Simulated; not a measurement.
# Electron–phonon scattering in NiPt in the L10 ordering, part 4 of 5

Aim: how strongly do electrons couple to phonons in NiPt in the L10 ordering, and what resistivity does that give?

DFT PBEsol, scalar-relativistic, plane waves, PAW.

So far, log mean phonon energy ħω_log, spin up (meV): step 5 (electron–phonon run: q 2×2×2, k 6×6×4, scattering 12×12×8) 13.9; step 6 (k-mesh 9×9×6, scattering mesh 12×12×12, q mesh 3×3×2) 14.8; step 7 (resistivity: other temperatures) 13.9. Also resistivity at 300 K (μΩ cm): step 5 6.31; step 6 4.98; step 7 6.31.

The structure was built from a prototype and need not be the compound's stable phase.

### Step 8. Coupling and resistivity: volume × 1.06

A change of volume stiffens or softens the phonons and widens or narrows the bands.

input.yaml reads:

```yaml
crystal:
  lattice:
    - [2.7317517103, 0.0, 0.0]
    - [0.0, 2.7317517103, 0.0]
    - [0.0, 0.0, 3.6484323874]
  atoms:
    - { symbol: Ni, position: [0.0, 0.0, 0.0], spin: 0.76 }
    - { symbol: Pt, position: [0.5, 0.5, 0.5], spin: 0.35 }
kpoints:
  mp_grid: { grid: [6, 6, 4] }
hamiltonian:
  xc: pbesol
scf:
  occupations: { method: gaussian, width: 0.15 }
output:
  eigenvalues: true
  populations: true
magnetization:
  spin_polarized: true
phonons:
  method: dfpt
  qmesh: [2, 2, 2]
  temperatures: { t_max: 1000, t_step: 50 }
  qpath:
    path:
      - [[0.0, 0.0, 0.0], [0.0, 0.5, 0.0], [0.5, 0.5, 0.0], [0.0, 0.0, 0.0], [0.0, 0.0, 0.5], [0.0, 0.5, 0.5], [0.5, 0.5, 0.5], [0.0, 0.0, 0.5]]
      - [[0.0, 0.5, 0.0], [0.0, 0.5, 0.5]]
      - [[0.5, 0.5, 0.0], [0.5, 0.5, 0.5]]
    npoints: 10
  electrical_resistivity:
    mesh: [12, 12, 8]
    temperatures: [20.0, 50.0, 77.0, 100.0, 150.0, 200.0, 300.0, 400.0, 600.0, 800.0]
  electron_occupations: "off"
```

Launch:

```console
dft run input.yaml --threads 4 --pin off --max-ram 8192MiB --backend cpu --events-out ev --progress --plain --runs-dir out
```

Numbers of over 12 decimals in the logs are rounded to 6 here.

The program printed:

```text
[...]
Crystal: 2 atoms, lattice volume = 27.226 Å³
Basis set: ecut = 420 eV, 537 PW (Γ), exchange–correlation on 40×40×50 points (8 copies of the dense FFT grid, shifted against one another)
Bands: 23, of which v1, the nominal top of the filled ones, is band 18 counted from 1 (17 counted from 0)
Symmetry: 16 space group operations
[...]
k-points: 30 of 144
[...]
Starting moments: Σ|m| = 1.11 μB on 2 of 2 sites
[...]
SCF 1 converged in 14 iterations: F = -18188.941257 eV  dr2 = 3.89e-11
[...]
SCF iter   8: F=-18188.941257 eV  HF=-18188.941257 eV  |F-HF|=3.64e-12  |Δ(HF+E_count)|=  1.09e-11  Δρ=1.25e-7 (↑6.86e-8 ↓1.25e-7)  dr2=7.10e-12  dr2_m=2.03e-13  M=1.105 μB ∫|m|=1.186 μB  ethr=1.00e-12  ⟨swp⟩=3.0  Hψ=5069  notcnv=0
SCF 2 converged in 8 iterations: F = -18188.941257 eV  dr2 = 7.10e-12
[...]
SCF iter   9: F=-18188.941257 eV  HF=-18188.941257 eV  |F-HF|=7.28e-12  |Δ(HF+E_count)|=  1.09e-11  Δρ=1.25e-7 (↑8.19e-8 ↓1.25e-7)  dr2=7.99e-12  dr2_m=1.26e-13  M=1.105 μB ∫|m|=1.186 μB  ethr=1.00e-12  ⟨swp⟩=1.7  Hψ=1730  notcnv=0
SCF 3 converged in 9 iterations: F = -18188.941257 eV  dr2 = 7.99e-12
[...]
SCF iter   8: F=-18188.941257 eV  HF=-18188.941257 eV  |F-HF|=3.64e-12  |Δ(HF+E_count)|=  1.09e-11  Δρ=1.24e-7 (↑6.75e-8 ↓1.24e-7)  dr2=6.98e-12  dr2_m=2.07e-13  M=1.105 μB ∫|m|=1.186 μB  ethr=1.00e-12  ⟨swp⟩=1.0  Hψ=3000  notcnv=0
SCF 4 converged in 8 iterations: F = -18188.941257 eV  dr2 = 6.98e-12
[...]
SCF converged after 8 iterations
Magnetization: 1.1051 μB (18.5525 up, 17.4475 down)
Absolute magnetization: 1.1865 μB (∫|ρ↑−ρ↓|, with the PAW one-centre terms)
[...]
Per-site moments (μB) at R_I (Å): [(0.790997, 1.095962), (0.346443, 1.095962)]
Free energy (F): -18188.941257 eV
[...]
Internal energy: -18188.904442 eV  (E = F + TS)
E sigma→0 (E₀):  -18188.922849 eV
Entropy (-TS):   -0.036815 eV (-18.407 meV/atom)
Fermi energy:    19.711310 eV
[...]
--- Band table (eV; the first three rows and the last of 60) ---
  k-point 0 ↑: bands = [... 14 lower, 18.1168, 18.6031, 19.5166, 19.5781, 19.5781, 22.5252, 29.8903, 31.3231, ... 1 higher]
  k-point 1 ↑: bands = [... 14 lower, 18.2603, 18.3176, 18.9555, 18.9555, 19.3524, 19.7448, 32.8807, 32.8807, ... 1 higher]
  k-point 2 ↑: bands = [... 14 lower, 17.7753, 17.9001, 17.9001, 18.0251, 18.4688, 19.1233, 35.3080, 35.8040, ... 1 higher]
  k-point 29 ↓: bands = [... 14 lower, 18.6154, 18.9110, 19.7259, 20.7745, 26.9018, 26.9453, 26.9453, 28.3659, ... 1 higher]
[...]
ASR residual: 1.681e-4 → 0.000e0 eV/Å²; symmetrization residual: 1.212e-7 eV/Å²
  ASR residual per site (eV/Å²): 1.68e-4 1.53e-5
  Γ frequencies (cm⁻¹): 0.00 0.00 0.00 160.91 160.91 212.37
--- Phonons (arbitrary-q DFPT): 6 irreducible q on the 2×2×2 mesh ---
[...]
interpolated dispersion: 93 rows × 6 modes
[...]
--- Electrical resistivity: potentials and phonons of a 2×2×2 supercell ---
[...]
at the Fermi level of each mesh (of a tensor a third of its trace):
[...]
12×12×8     up              0.5544              4.7206    0.1706    0.1662          12.613
        12×12×8   down              2.5340              4.4332    0.4878    0.6277          14.442
          6×6×4     up              0.5017              3.0825    0.1185    0.1375          13.003
          6×6×4   down              5.3886              3.7373    0.7573    1.0942          13.095
  resistivity on the deck's mesh, µΩ·cm:
[...]
20.00     1.7406e-2              no     1.4733e-2     1.4733e-2     2.2753e-2       3.7797e-2         1.9230e-2
     50.00     4.0332e-1              no     3.3956e-1     3.3956e-1     5.3083e-1       5.7650e-1         4.1145e-1
     77.00      1.0393e0              no     8.7403e-1     8.7402e-1      1.3698e0        1.3232e0          1.0549e0
    100.00      1.6339e0              no      1.3716e0      1.3716e0      2.1585e0        1.9910e0          1.6604e0
    150.00      2.8957e0              no      2.4251e0      2.4251e0      3.8369e0        3.4109e0          2.9493e0
    200.00      4.0949e0              no      3.4269e0      3.4269e0      5.4308e0        4.7822e0          4.1745e0
    300.00      6.4028e0              no      5.3604e0      5.3604e0      8.4875e0        7.4736e0          6.5302e0
    400.00      8.6737e0              no      7.2706e0      7.2706e0      1.1480e1        1.0190e1          8.8457e0
    600.00      1.3232e1              no      1.1130e1      1.1130e1      1.7436e1        1.5861e1          1.3485e1
    800.00      1.7836e1              no      1.5068e1      1.5068e1      2.3370e1        2.1837e1          1.8162e1
[...]
vibrations of 8 cells: unjudged by the run; compare a larger repeat
[...]
--- Löwdin populations: 2 sites ---
  site symbol       q [e]    m [muB]
     0     Ni     17.6062     0.7618
     1     Pt     18.0087     0.3736
  spilling = 0.010696 (of n_electrons = 36.000000)
```

It took 2.8 min on 4 threads of Arm Neoverse V2, shared host; peak memory 1.2 GiB.

This step gave:

| Item | Value |
| --- | --- |
| magnetization | 1.105 μB |
| absolute magnetization | 1.187 μB |
| site moments | 0.7910, 0.3464 μB |
| volume per atom | 13.61 Å³ |
| zero point energy | 0.05177 eV/cell |
| highest frequency, solved or plainly interpolated | 223 cm⁻¹ |
| Debye temperature (second moment) | 274 K |
| resistivity at 300 K | 6.403 μΩ cm, mean of the axes |
| resistivity times mean free path | 5.259, 5.259, 6.404 × 10⁻¹⁶ Ω m² (xx, yy, zz) |
| coupling λ by branch | 0.117, 0.0749, 0.0644, 0.0769, 0.0628, 0.0348 (branches by rank of frequency) |
| coupling constant λ, spin up | 0.1706 |
| coupling constant λ, spin down | 0.4878 |
| log mean phonon energy ħω_log, spin up | 12.61 meV |
| log mean phonon energy ħω_log, spin down | 14.44 meV |
| density of states at the Fermi level, spin up | 0.5544 states/eV a spin and cell |
| density of states at the Fermi level, spin down | 2.534 states/eV a spin and cell |

Resistivity, by row:

```csv
T (K),ρ_xx (μΩ cm),ρ_yy,ρ_zz,"ρ by Ziman's lowest order, mean","ρ by relaxation times, mean",within 2 % of the coarser mesh
20,0.01473,0.01473,0.02275,0.0378,0.01923,no
50,0.3396,0.3396,0.5308,0.5765,0.4115,no
77,0.874,0.874,1.37,1.323,1.055,no
100,1.372,1.372,2.159,1.991,1.66,no
150,2.425,2.425,3.837,3.411,2.949,no
200,3.427,3.427,5.431,4.782,4.175,no
300,5.36,5.36,8.487,7.474,6.53,no
400,7.271,7.271,11.48,10.19,8.846,no
600,11.13,11.13,17.44,15.86,13.48,no
800,15.07,15.07,23.37,21.84,18.16,no
```

By its own test the run is not converged in the mesh. λ = 0.431 and 6.40 μΩ cm at 300 K, against 0.355 and 6.31 in the run with q 2×2×2, k 6×6×4, scattering 12×12×8 (+21.2 % and +1.5 %). The run's own test puts 95 % between its two finest meshes on the component of the resistivity at 300 K that moves most, more than that change; on the next coarser mesh the mean ρ changes by -0.8 % between the two runs, against +1.5 % on the finest. By the run's own test λ of one spin channel moves by 55 % between its two finest scattering meshes.

(Part 4 of 5 ends here.)

[Logs are printed without paths, hosts, clocks, repeated set-up lines and the standing remarks that a program may print on its own settings, such as how far it seeks lower states.]

[Hosts, paths, dates, database ids (printed as entryN), source tags and the programs' standing remarks are cut or masked in the printed files.]
